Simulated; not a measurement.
# BeC2 (built on the sites of a database entry of BaC2), mode at q = (0, 0, -0.5) of 406.4i cm⁻¹, pattern of space group no. 63: energy from the parent against largest atomic shift, fitted and tested on a withheld row

System: BeC2 (built on the sites of a database entry of BaC2), mode at q = (0, 0, -0.5) of 406.4i cm⁻¹, pattern of space group no. 63, 2 Be and 4 C in the cell. Cell as run: a = 3.475, b = 3.475, c = 5.174 Å, angles 90.0, 90.0, 96.2°, 6 atoms. From the study “BeC2 (built on the sites of a database entry of BaC2): following an unstable mode”.

Method: DFT PBE+D4, scalar-relativistic, plane waves, PAW. Settings shared by all rows: cutoff 420 eV. Each path keeps the symmetry of its pattern, so a lower phase may lie along a pattern not tried. The starting cell was built on a prototype and not taken from a measurement, so the phase need not exist.

The table, with one value held back:

```csv
largest atomic shift (Å),energy from the parent (meV/atom)
0,0.00
0.04,-2.13
0.08,-8.37
0.14,?
0.22,-53.01
0.32,-84.68
0.45,-93.54
0.6,2.96
```

**Question.** Fit the rows given and predict the energy from the parent at largest atomic shift = 0.14 Å.

**Law.** Measured from the parent, where it is zero, the energy is expanded in even powers of the amplitude, as for a mode whose two signs are alike. In symbols, E = c2 u² + c4 u⁴ + c6 u⁶, with energy from the parent in meV/atom.

**Fit.** Least squares on 6 rows gives c2 = -1290.47, c4 = 4733.87 and c6 = -3129.69.

```csv
largest atomic shift (Å),computed,fit,computed − fit
0.04,-2.13,-2.053,-0.077
0.08,-8.37,-8.066,-0.304
0.22,-53.01,-51.724,-1.286
0.32,-84.68,-85.866,1.186
0.45,-93.54,-93.190,-0.350
0.6,2.96,2.922,0.038
```

The quadratic term is negative, so the parent is unstable along this mode; the fit's minimum lies at u = 0.403 Å, 98.1 meV/atom down.

**Prediction.** At largest atomic shift = 0.14 Å the law predicts -23.498 meV/atom. The computed value is -24.34 meV/atom, 0.842 below the prediction (3.6 % of it). The row lies between fitted rows, so this is an interpolation. The miss is about equal to the rms residual of the fit, 0.740.

Wall times in the study that this comes from, which may hold more runs than are used here (PBE+D4, BeC2, cutoff 420 eV), all on 4 threads of Arm Neoverse V1, shared host:

| run | atoms | k-mesh | q-mesh | runs | wall time |
| --- | --- | --- | --- | --- | --- |
| SCF | 3 | 10×10×10 | – | 1 | 1.5 s |
| cell relaxation | 3 | 10×10×10 | – | 2 | 4 to 13 s each |
| cell relaxation | 3 | 12×12×12 | – | 1 | 6.8 s |
| DFPT phonons and Raman tensors | 3 | 12×12×12 | – | 1 | 67 s |
| DFPT phonons | 3 | 12×12×12 | 4×4×4 | 1 | 3.7 min |
| SCF | 6 | 8×8×6 | – | 8 | 1.4 to 1.5 s each |

[Logs are printed without paths, hosts, clocks, repeated set-up lines and the standing remarks that a program may print on its own settings, such as how far it seeks lower states.]

[Hosts, paths, dates, database ids (printed as entryN), source tags and the programs' standing remarks are cut or masked in the printed files.]
